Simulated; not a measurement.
**Lattice dynamics of CdC2 (built on the sites of a database entry of MgC2)**

How does CdC2 (built on the sites of a database entry of MgC2) vibrate, and is this structure a minimum?

Main program and level: unnamed code; DFT PBE, scalar-relativistic, plane waves, norm-conserving pseudopotentials.

The structure was built from a prototype and need not be the compound's stable phase.

### Step 1. Set-up

The structure is tetragonal, space group P4_2/mnm (No. 136). Conventional cell: a = 4.002 Å, b = 4.002 Å, c = 5.052 Å, α = 90.00°, β = 90.00°, γ = 90.00°. Cd has 6 C at 2.19 to 2.60 Å nearest. Nearest to C lie 1 C at 1.27 Å and 3 Cd at 2.19 to 2.60 Å. Farther neighbours are not listed.

### Step 2. Rough relaxation

The start is far from rest, so a relaxation with loose tolerances brings it close first.

The input, input.yaml:

```yaml
crystal:
  lattice:
    - [4.00216, 0.0, 0.0]
    - [0.0, 4.00216, 0.0]
    - [0.0, 0.0, 5.05195]
  atoms:
    - { symbol: Cd, position: [0.5, 0.5, 0.0] }
    - { symbol: Cd, position: [0.0, 0.0, 0.5] }
    - { symbol: C, position: [0.887655, 0.887655, 0.0] }
    - { symbol: C, position: [0.612345, 0.387655, 0.5] }
    - { symbol: C, position: [0.112345, 0.112345, 0.0] }
    - { symbol: C, position: [0.387655, 0.612345, 0.5] }
kpoints:
  mp_grid: { grid: [6, 6, 4] }
hamiltonian:
  xc: pbe
  pseudopotentials: { kind: nc }
scf:
  occupations: { method: gaussian, width: 0.1 }
output:
  forces: true
  stress: true
  eigenvalues: true
relax:
  adjacent_minimum: "off"
  f_tol: 0.05
  max_steps: 80
  cell: { stress_tol: 0.5 }
```

Started as:

```console
$ dft run input.yaml --threads 8 --pin off --max-ram 14336MiB --backend cpu --events-out ev --progress --plain --runs-dir out
```

Numbers of over 12 decimals in the logs are rounded to 6 here.

Log:

```text
The last accepted step is kept in <dir> (removed where the run ends without a failure and the disk answers)
Engine: dft, x86_64-unknown-linux-gnu
Pseudopotentials: kind: nc
Pseudopotential: Cd, nc, valence charge 20, recommended cutoff 1071 eV (normal), Cd.nc.paw
Pseudopotential: C, nc, valence charge 4, recommended cutoff 1115.666836 eV (normal), C.nc.paw
Functional definition: PBE
  parameter kappa = 0.804
[...]
cell:  # Å, volume = 92.1966 Å³
    - [3.969770, 0, 0.0]
    - [0, 3.969770, 0.0]
    - [0.0, 0.0, 5.850382]
  atoms:
    - { symbol: Cd, position: [0.5, 0.5, 0.0] }
    - { symbol: Cd, position: [0, -2.1220833294527947e-19, 0.5] }
    - { symbol: C, position: [0.888580, 0.888580, 0.0] }
    - { symbol: C, position: [0.611420, 0.388580, 0.5] }
    - { symbol: C, position: [0.111420, 0.111420, 0.0] }
    - { symbol: C, position: [0.388580, 0.611420, 0.5] }
[key lines of the parts left out:]
SCF converged after 4 iterations
Free energy (F): -10184.452411 eV
Fermi energy:    8.760874 eV
P = ⅓ Tr σ = 0.1303 GPa (1.303 kbar)
```

Run time: 11 s. Hardware: 8 threads of Intel Xeon 6975P-C (Granite Rapids), shared host; peak memory 1 GiB; 81 s of CPU time.

Relaxation path:

| step | energy less that of the first step (eV) | largest force component (eV/Å) | pressure (GPa) | volume (Å³) |
| --- | --- | --- | --- | --- |
| 1 | 0.0000 | 1.1530 | 6.25 | 80.92 |
| 2 | -0.3036 | 0.0909 | 1.32 | 86.74 |
| 3 | -0.3885 | 0.1316 | -0.14 | 89.35 |
| 4 | -0.4455 | 0.0645 | -0.56 | 91.23 |
| 5 | -0.4516 | 0.1825 | 0.58 | 91.04 |
| 6 | -0.4527 | 0.0277 | -0.01 | 91.24 |
| 7* | -0.4674 | 0.0289 | 0.34 | 91.24 |
| 8 | -0.4720 | 0.0033 | 0.13 | 92.20 |
| 9* | -0.4721 | 0.0028 | 0.13 | 92.20 |

Relaxation steps marked * repeat the geometry before them on a plane-wave basis chosen anew for their cell, so energy and pressure can jump there.

Forces are held to the 16 operations that the run works with; a distortion that breaks them can't arise in this run.

| cell as run | before | after | change |
| --- | --- | --- | --- |
| a (Å) | 4.002 | 3.970 | -0.8 % |
| b (Å) | 4.002 | 3.970 | -0.8 % |
| c (Å) | 5.052 | 5.850 | +15.8 % |
| volume (Å³/atom) | 13.49 | 15.37 | +13.9 % |

Final coordinates:

```xyz
6
Lattice="3.9698 0.0000 0.0000 0.0000 3.9698 0.0000 0.0000 0.0000 5.8504" Properties=species:S:1:pos:R:3 pbc="T T T"
Cd    1.9849    1.9849    0.0000
Cd    0.0000    0.0000    2.9252
C     3.5275    3.5275    0.0000
C     2.4272    1.5426    2.9252
C     0.4423    0.4423    0.0000
C     1.5426    2.4272    2.9252
```

A gap read on the k-mesh alone can miss the band edges.

This step gave:

```yaml
pressure: 0.1303 GPa
gap_on_the_k_mesh: 3.166 eV
volume_per_atom: 15.37 Å³
direct_gap_on_mesh: 3.357 eV
```

In this step the volume went from 13.49 to 15.37 Å³/atom.

### Step 3. Relaxation

Harmonic phonons are second derivatives at a point where the forces vanish, and they are wanted at zero stress, so atoms and cell are relaxed first.

The input, input.yaml:

```yaml
crystal:
  lattice:
    - [3.9697702173, 0.0, 0.0]
    - [0.0, 3.9697702173, 0.0]
    - [0.0, 0.0, 5.8503821585]
  atoms:
    - { symbol: Cd, position: [0.5, 0.5, 0.0] }
    - { symbol: Cd, position: [0.0, 0.0, 0.5] }
    - { symbol: C, position: [0.8885804023, 0.8885804023, 0.0] }
    - { symbol: C, position: [0.6114195977, 0.3885804023, 0.5] }
    - { symbol: C, position: [0.1114195977, 0.1114195977, 0.0] }
    - { symbol: C, position: [0.3885804023, 0.6114195977, 0.5] }
kpoints:
  mp_grid: { grid: [6, 6, 4] }
hamiltonian:
  xc: pbe
  pseudopotentials: { kind: nc }
scf:
  occupations: { method: gaussian, width: 0.02 }
output:
  forces: true
  stress: true
  eigenvalues: true
relax:
  adjacent_minimum: "off"
  f_tol: 0.005
  max_steps: 80
  cell: { stress_tol: 0.05 }
```

Log:

```text
[...]
Crystal: 6 atoms, lattice volume = 92.197 Å³
Basis set: ecut = 1115.666836 eV, 7787 PW (Γ), exchange–correlation on 90×90×128 points (8 copies of the dense FFT grid, shifted against one another)
Bands: 34, of which v1, the nominal top of the filled ones, is band 28 counted from 1 (27 counted from 0)
Symmetry: 16 space group operations
[...]
k-points: 30 of 144
[...]
cell:  # Å, volume = 92.9574 Å³
    - [3.965110, 0, 0]
    - [0, 3.965110, 0.0]
    - [0, 0.0, 5.912532]
  atoms:
    - { symbol: Cd, position: [0.5, 0.5, 0] }
    - { symbol: Cd, position: [0, 0, 0.500000] }
    - { symbol: C, position: [0.888467, 0.888467, 0] }
    - { symbol: C, position: [0.611533, 0.388467, 0.500000] }
    - { symbol: C, position: [0.111533, 0.111533, 0] }
    - { symbol: C, position: [0.388467, 0.611533, 0.500000] }
[key lines of the parts left out:]
SCF converged after 5 iterations
Free energy (F): -10184.453557 eV
Fermi energy:    8.645264 eV
P = ⅓ Tr σ = -0.0005 GPa (-0.005 kbar)
```

It took 6.3 s on 8 threads; peak memory 1 GiB.

The steps of the relaxation:

| step | energy less that of the first step (eV) | largest force component (eV/Å) | pressure (GPa) | volume (Å³) |
| --- | --- | --- | --- | --- |
| 1 | 0.0000 | 0.0031 | 0.13 | 92.20 |
| 2 | -0.0008 | 0.0066 | -0.13 | 92.89 |
| 3 | -0.0010 | 0.0064 | 0.00 | 92.94 |
| 4 | -0.0010 | 0.0001 | 0.00 | 92.96 |
| 5* | -0.0011 | 0.0001 | 0.00 | 92.96 |

Relaxation steps marked * repeat the geometry before them on a plane-wave basis chosen anew for their cell, so energy and pressure can jump there.

Forces are held to the 16 operations that the run works with; a distortion that breaks them can't arise in this run.

| conventional cell, symmetrised | before | after | change |
| --- | --- | --- | --- |
| a (Å) | 3.970 | 3.965 | -0.1 % |
| b (Å) | 3.970 | 3.965 | -0.1 % |
| c (Å) | 5.850 | 5.913 | +1.1 % |
| volume (Å³/atom) | 15.37 | 15.49 | +0.8 % |

Final coordinates:

```cif
data_structure
_symmetry_space_group_name_H-M 'P 1'
_symmetry_Int_Tables_number 1
_cell_length_a 3.9651
_cell_length_b 3.9651
_cell_length_c 5.9125
_cell_angle_alpha 90.000
_cell_angle_beta 90.000
_cell_angle_gamma 90.000
_cell_volume 92.96
loop_
_atom_site_label
_atom_site_type_symbol
_atom_site_fract_x
_atom_site_fract_y
_atom_site_fract_z
_atom_site_occupancy
Cd1 Cd 0.50000 0.50000 0.00000 1
Cd2 Cd 0.00000 0.00000 0.50000 1
C3 C 0.88847 0.88847 0.00000 1
C4 C 0.61153 0.38847 0.50000 1
C5 C 0.11153 0.11153 0.00000 1
C6 C 0.38847 0.61153 0.50000 1
```

This step gave:

```yaml
pressure: -4.90e-4 GPa
gap_on_the_k_mesh: 3.197 eV
volume_per_atom: 15.49 Å³
direct_gap_on_mesh: 3.367 eV
```

In this step the volume went from 15.37 to 15.49 Å³/atom.

### Step 4. Tight relaxation

Phonons need a cell at rest on their own settings, so the relaxation is repeated with tight tolerances on forces and stress, using the mesh and the filling of the phonon run that follows.

The input, input.yaml:

```yaml
crystal:
  lattice:
    - [3.9651099776, 0.0, 0.0]
    - [0.0, 3.9651099776, 0.0]
    - [0.0, 0.0, 5.9125324408]
  atoms:
    - { symbol: Cd, position: [0.5, 0.5, 0.0] }
    - { symbol: Cd, position: [0.0, 0.0, 0.5] }
    - { symbol: C, position: [0.8884665355, 0.8884665355, 0.0] }
    - { symbol: C, position: [0.6115334645, 0.3884665355, 0.5] }
    - { symbol: C, position: [0.1115334645, 0.1115334645, 0.0] }
    - { symbol: C, position: [0.3884665355, 0.6115334645, 0.5] }
kpoints:
  mp_grid: { grid: [8, 8, 4] }
hamiltonian:
  xc: pbe
  pseudopotentials: { kind: nc }
scf:
  occupations: { method: fixed }
output:
  forces: true
  stress: true
  eigenvalues: true
  write_density: true
  write_potential: true
  elf: true
  volumetric_format: npy
relax:
  adjacent_minimum: "off"
  f_tol: 0.001
  max_steps: 60
  cell: { stress_tol: 0.01 }
```

Log:

```text
[...]
Crystal: 6 atoms, lattice volume = 92.957 Å³
Basis set: ecut = 1115.666836 eV, 7829 PW (Γ), exchange–correlation on 90×90×144 points (8 copies of the dense FFT grid, shifted against one another)
Bands: 34, of which v1, the nominal top of the filled ones, is band 28 counted from 1 (27 counted from 0)
Symmetry: 16 space group operations
[...]
k-points: 45 of 256
[...]
cell:  # Å, volume = 92.9574 Å³
    - [3.9651099776, 0.0, 0.0]
    - [0.0, 3.9651099776, 0.0]
    - [0.0, 0.0, 5.9125324408]
  atoms:
    - { symbol: Cd, position: [0.5, 0.5, 0.0] }
    - { symbol: Cd, position: [0.0, 0.0, 0.500000] }
    - { symbol: C, position: [0.8884665355, 0.8884665355, 0.0] }
    - { symbol: C, position: [0.6115334645, 0.3884665355, 0.500000] }
    - { symbol: C, position: [0.1115334645, 0.1115334645, 0.0] }
    - { symbol: C, position: [0.3884665355, 0.6115334645, 0.500000] }
[key lines of the parts left out:]
SCF converged after 7 iterations
Free energy (F): -10184.453607 eV
Fermi energy:    7.147603 eV
P = ⅓ Tr σ = -0.0003 GPa (-0.003 kbar)
```

Wall time 4.8 s (8 threads); peak memory 1.1 GiB; 36 s of CPU time.

Little changed from the start: no atom moved by 0.005 Å and no cell edge by 0.1 %.

Numbers from this step:

| Item | Value |
| --- | --- |
| pressure | -3.12e-4 GPa |
| gap on the k-mesh | 3.096 eV |
| direct gap on mesh | 3.303 eV |

ELF in the ab plane at fractional z = 0.000, with atoms of Cd and C within 0.2 Å of it. It is the smooth field of the valence electrons, not physical close to the nuclei.

Ten even steps from '_' (0.06) to '@' (0.90), each cell a mean:
```
%%@@%%##++::____--%%%%==__--
##%%%%++::____..==%%@@++____
####++::______..::**@@@@++==
##++::____::::::::::**@@@@%%
++::____::==**##++::::**%%%%
..____..--####**##++::::==--
______..==##==__**##::....__
..--::..--##**==##**::______
++##**--..==######==::____::
##%%@@%%==..--==--::____::++
****%%@@%%--......____::++##
==__::%%@@**::______::++%%%%
**..__**%%##--____::++##%%@@
@@**==**##++..__..++######%%
```
Columns run along a (4.0 Å), rows up along b (4.0 Å). Atoms in or near the plane, at fractional coordinates: Cd at (0.50, 0.50), C at (0.89, 0.89), C at (0.11, 0.11).

Electrostatic potential energy in the ab plane at fractional z = 0.000, with atoms of Cd and C within 0.2 Å of it. With pseudopotentials it is smooth inside the atoms' cores, unlike the true potential.

Ten even steps from '0' (-169 eV) to '9' (11 eV), each cell a mean:
```
79999999999755
79999999998645
89999999999867
99999998999989
99999866789999
99998510279999
99998300068999
99998510169999
99999753589999
99999988899999
87789999999999
75579999999999
64579999999999
76789999999877
```
Columns run along a (4.0 Å; values clipped at the 3rd and 97th percentile), rows up along b (4.0 Å). Atoms in or near the plane, at fractional coordinates: Cd at (0.50, 0.50), C at (0.89, 0.89), C at (0.11, 0.11).

Valence density in the ab plane at fractional z = 0.000, with atoms of Cd and C within 0.2 Å of it. It is the smooth field of the valence electrons, not physical close to the nuclei.

Ten steps, logarithmic in the rise over the least value, from '_' (0 e/Å³) to '@' (14 e/Å³), each cell a mean:
```
**++==--..________::--++++++
++==--::..______..::==++==++
==--::..__....::::::==++++++
::....__..--======----====--
..____..--++##%%##++--::::::
______::==%%@@@@@@##==::..__
______::++@@@@%%@@%%==::____
____..::++%%@@@@@@##==..____
....::::==**%%@@%%++--..____
::--------==++++==--..__....
====++==--::::::::..__..::--
++==++++--::..______..::--==
**++====--..________..--==++
****++==::..______..::==++**
```
Columns run along a (4.0 Å), rows up along b (4.0 Å). Atoms in or near the plane, at fractional coordinates: Cd at (0.50, 0.50), C at (0.89, 0.89), C at (0.11, 0.11).

The largest force component left is 0.093 meV/Å and the pressure is 0.000 GPa, within the tolerances set. The cell now holds 15.49 Å³/atom.

(Continued in part 2 of 3.)

[Logs are printed without paths, hosts, clocks, repeated set-up lines and the standing remarks that a program may print on its own settings, such as how far it seeks lower states.]

[Hosts, paths, dates, database ids (printed as entryN), source tags and the programs' standing remarks are cut or masked in the printed files.]
